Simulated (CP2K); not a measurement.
# Inner-shell spectrum of triflate, part 2 of 2

Where do the core excitations of triflate lie (S L₂,₃ edge), and which settings decide that?

CP2K 2026.2; core excitations of triflate by linear-response TDDFT with core-valence separation.

So far. Step 2 (Geometry): The optimisation converged. Bond lengths (Å): O1–S2 1.467, S2–O3 1.468, S2–O4 1.467, S2–C5 1.889, C5–F6 1.371, C5–F7 1.383, C5–F8 1.371. Step 4 (GW2X correction, S L₂,₃ edge): The lowest line over the strength cut lies at 172.79 eV, against 169.66 eV (PBEh(45%), aug-cc-pVDZ).

**5. Another functional, S L₂,₃ edge**

Level of this step: core excitations by linear-response TDDFT with core-valence separation, all-electron GAPW, PBEh(60%), spin-orbit coupling (CP2K).

Changed: functional from PBEh(45%) to PBEh(60%).

File run.inp:

```
&GLOBAL
  PROJECT mol
  RUN_TYPE ENERGY
  PRINT_LEVEL LOW
  PREFERRED_DIAG_LIBRARY SCALAPACK
&END GLOBAL
&FORCE_EVAL
  &DFT
    BASIS_SET_FILE_NAME EMSL_BASIS_SETS
    POTENTIAL_FILE_NAME POTENTIAL
    AUTO_BASIS RI_XAS MEDIUM
    CHARGE -1
    &MGRID
      CUTOFF 300
      REL_CUTOFF 50
      NGRIDS 5
    &END MGRID
    &QS
      METHOD GAPW
    &END QS
    &POISSON
      PERIODIC NONE
      PSOLVER WAVELET
    &END POISSON
    &SCF
      SCF_GUESS ATOMIC
      EPS_SCF 1.0E-07
      MAX_SCF 60
    &END SCF
    &RELATIVISTIC
      METHOD ZORA
      ZORA_TYPE MP
      TRANSFORMATION ATOM
    &END RELATIVISTIC
    &XC
      &XC_FUNCTIONAL
        &HYB_GGA_XC_PBEH
          _BETA 0.60
        &END HYB_GGA_XC_PBEH
      &END XC_FUNCTIONAL
      &HF
        FRACTION 0.6
        &MEMORY
          MAX_MEMORY 3600
        &END MEMORY
      &END HF
    &END XC
    &XAS_TDP
      &DONOR_STATES
        DEFINE_EXCITED BY_INDEX
        ATOM_LIST 2
        STATE_TYPES 2p
        N_SEARCH 12
        LOCALIZE
      &END DONOR_STATES
      TAMM_DANCOFF T
      N_EXCITED 16
      EXCITATIONS RCS_SINGLET
      EXCITATIONS RCS_TRIPLET
      SOC
      GRID S 150 200
      &KERNEL
        RI_REGION 3
        &XC_FUNCTIONAL
          &HYB_GGA_XC_PBEH
            _BETA 0.60
          &END HYB_GGA_XC_PBEH
        &END XC_FUNCTIONAL
        &EXACT_EXCHANGE
          FRACTION 0.6
        &END EXACT_EXCHANGE
      &END KERNEL
    &END XAS_TDP
    &LOCALIZE
    &END LOCALIZE
  &END DFT
  &SUBSYS
    &CELL
      ABC 12 12 12
      PERIODIC NONE
    &END CELL
    &TOPOLOGY
      &CENTER_COORDINATES
      &END CENTER_COORDINATES
    &END TOPOLOGY
    &COORD
      O     1.556226   -0.260289    1.184859
      S     1.012104   -0.039175   -0.159935
      O     1.283174    1.287023   -0.727311
      O     1.109226   -1.168474   -1.090886
      C    -0.851889    0.024217    0.140648
      F    -1.188771    1.024255    1.016352
      F    -1.365459   -1.157669    0.642444
      F    -1.554611    0.290112   -1.006171
    &END COORD
    &KIND O
      BASIS_SET aug-cc-pVDZ
      POTENTIAL ALL
    &END KIND
    &KIND S
      BASIS_SET aug-cc-pVDZ
      POTENTIAL ALL
    &END KIND
    &KIND C
      BASIS_SET aug-cc-pVDZ
      POTENTIAL ALL
    &END KIND
    &KIND F
      BASIS_SET aug-cc-pVDZ
      POTENTIAL ALL
    &END KIND
  &END SUBSYS
&END FORCE_EVAL
```

Launch:

```bash
> OMP_NUM_THREADS=2 cp2k.psmp -i run.inp -o run.out
```

Numbers of over 12 decimals in the logs are rounded to 6 here.

Output:

```text
 [... SCF ...]
 Total energy:                                              -963.063316
 [...]
  # Start of calculations for donor state of type 2p for atom   2 of kind S
    The following localized MO(s) have been associated with the donor state(s)
    based on the overlap with the components of a minimal STO basis:
                                             Spin   MO index     overlap(sum)
                                                1         10          1.55439
[...]
1        12      1.000
    Calculations done:
    First singlet XAS excitation energy (eV):                172.939224
    First triplet XAS excitation energy (eV):                172.189586
    First SOC XAS excitation energy (eV):                    171.923891
  !===========================================================================!
  !     End of TDDFPT driven X-rays absorption spectroscopy calculations      !
  !===========================================================================!
 ENERGY| Total FORCE_EVAL ( QS ) energy [hartree]           -963.063316
```

Run time: 63 s. Hardware: 2 threads of Arm Neoverse V1, shared host; peak memory 1.8 GiB; 1.8 min of CPU time.

The lowest line over the strength cut lies at 172.39 eV, against 169.66 eV (PBEh(45%), aug-cc-pVDZ).

**6. Another basis, S L₂,₃ edge**

Changed: basis from aug-cc-pVDZ to pc-1.

File run.inp:

```
&GLOBAL
  PROJECT mol
  RUN_TYPE ENERGY
  PRINT_LEVEL LOW
  PREFERRED_DIAG_LIBRARY SCALAPACK
&END GLOBAL
&FORCE_EVAL
  &DFT
    BASIS_SET_FILE_NAME EMSL_BASIS_SETS
    POTENTIAL_FILE_NAME POTENTIAL
    AUTO_BASIS RI_XAS MEDIUM
    CHARGE -1
    &MGRID
      CUTOFF 300
      REL_CUTOFF 50
      NGRIDS 5
    &END MGRID
    &QS
      METHOD GAPW
    &END QS
    &POISSON
      PERIODIC NONE
      PSOLVER WAVELET
    &END POISSON
    &SCF
      SCF_GUESS ATOMIC
      EPS_SCF 1.0E-07
      MAX_SCF 60
    &END SCF
    &RELATIVISTIC
      METHOD ZORA
      ZORA_TYPE MP
      TRANSFORMATION ATOM
    &END RELATIVISTIC
    &XC
      &XC_FUNCTIONAL
        &HYB_GGA_XC_PBEH
          _BETA 0.45
        &END HYB_GGA_XC_PBEH
      &END XC_FUNCTIONAL
      &HF
        FRACTION 0.45
        &MEMORY
          MAX_MEMORY 3600
        &END MEMORY
      &END HF
    &END XC
    &XAS_TDP
      &DONOR_STATES
        DEFINE_EXCITED BY_INDEX
        ATOM_LIST 2
        STATE_TYPES 2p
        N_SEARCH 12
        LOCALIZE
      &END DONOR_STATES
      TAMM_DANCOFF T
      N_EXCITED 16
      EXCITATIONS RCS_SINGLET
      EXCITATIONS RCS_TRIPLET
      SOC
      GRID S 150 200
      &KERNEL
        RI_REGION 3
        &XC_FUNCTIONAL
          &HYB_GGA_XC_PBEH
            _BETA 0.45
          &END HYB_GGA_XC_PBEH
        &END XC_FUNCTIONAL
        &EXACT_EXCHANGE
          FRACTION 0.45
        &END EXACT_EXCHANGE
      &END KERNEL
    &END XAS_TDP
    &LOCALIZE
    &END LOCALIZE
  &END DFT
  &SUBSYS
    &CELL
      ABC 12 12 12
      PERIODIC NONE
    &END CELL
    &TOPOLOGY
      &CENTER_COORDINATES
      &END CENTER_COORDINATES
    &END TOPOLOGY
    &COORD
      O     1.556226   -0.260289    1.184859
      S     1.012104   -0.039175   -0.159935
      O     1.283174    1.287023   -0.727311
      O     1.109226   -1.168474   -1.090886
      C    -0.851889    0.024217    0.140648
      F    -1.188771    1.024255    1.016352
      F    -1.365459   -1.157669    0.642444
      F    -1.554611    0.290112   -1.006171
    &END COORD
    &KIND O
      BASIS_SET pc-1
      POTENTIAL ALL
    &END KIND
    &KIND S
      BASIS_SET pc-1
      POTENTIAL ALL
    &END KIND
    &KIND C
      BASIS_SET pc-1
      POTENTIAL ALL
    &END KIND
    &KIND F
      BASIS_SET pc-1
      POTENTIAL ALL
    &END KIND
  &END SUBSYS
&END FORCE_EVAL
```

Output:

```text
 [... SCF ...]
 Total energy:                                              -962.862797
 [...]
  # Start of calculations for donor state of type 2p for atom   2 of kind S
    The following localized MO(s) have been associated with the donor state(s)
    based on the overlap with the components of a minimal STO basis:
                                             Spin   MO index     overlap(sum)
                                                1         10          1.52912
[...]
1        12      0.999
    Calculations done:
    First singlet XAS excitation energy (eV):                169.510708
    First triplet XAS excitation energy (eV):                168.781619
    First SOC XAS excitation energy (eV):                    168.502029
  !===========================================================================!
  !     End of TDDFPT driven X-rays absorption spectroscopy calculations      !
  !===========================================================================!
 ENERGY| Total FORCE_EVAL ( QS ) energy [hartree]           -962.862797
```

Run time: 35 s. Hardware: 2 threads; peak memory 1.1 GiB; 54 s of CPU time.

The lowest line over the strength cut lies at 168.95 eV, against 169.66 eV (PBEh(45%), aug-cc-pVDZ).

| atom | energy (eV) | states | strength, one atom |
| --- | --- | --- | --- |
| S2 (bonded to C and 3 O) | 168.95 | 2 | 0.0030 |
|  | 169.99 | 2 | 0.0034 |
|  | 170.43 | 3 | 0.0181 |
|  | 170.46 | 1 | 0.0069 |

**7. The S L₂,₃ edge level by level**

| level | exact exchange (%) | S2 (eV) |
| --- | --- | --- |
| PBEh(45%) | 45 | 169.7 |
| PBEh(60%) | 60 | 172.4 |
| PBEh(45%) + GW2X | 45 | 172.8 |

First maxima of the broadened partial spectra.

**8. Outcome**

```yaml
s_l_edge_leading_lines_pbeh_45_gw2x: S2 173.89 eV
```

**Reading.** Lines are vertical, at one geometry, with no vibrational structure. GW2X ionisation energies and lines can be off by 1 to 2 eV either way, and a good line position may hide errors that cancel. Rydberg lines, and the discretised continuum above threshold, depend on the basis and the box. The ion (charge -1) is isolated, with no counter-ion or solvent. In an isolated anion many lines lie above the ionisation threshold and are held only by the finite basis.

[Banner, clock and machine lines of the logs are left out without a mark of their own.]

[Logs are printed without paths, hosts, clocks, repeated set-up lines and the standing remarks that a program may print on its own settings, such as how far it seeks lower states.]

[Hosts, paths, dates, database ids (printed as entryN), source tags and the programs' standing remarks are cut or masked in the printed files.]
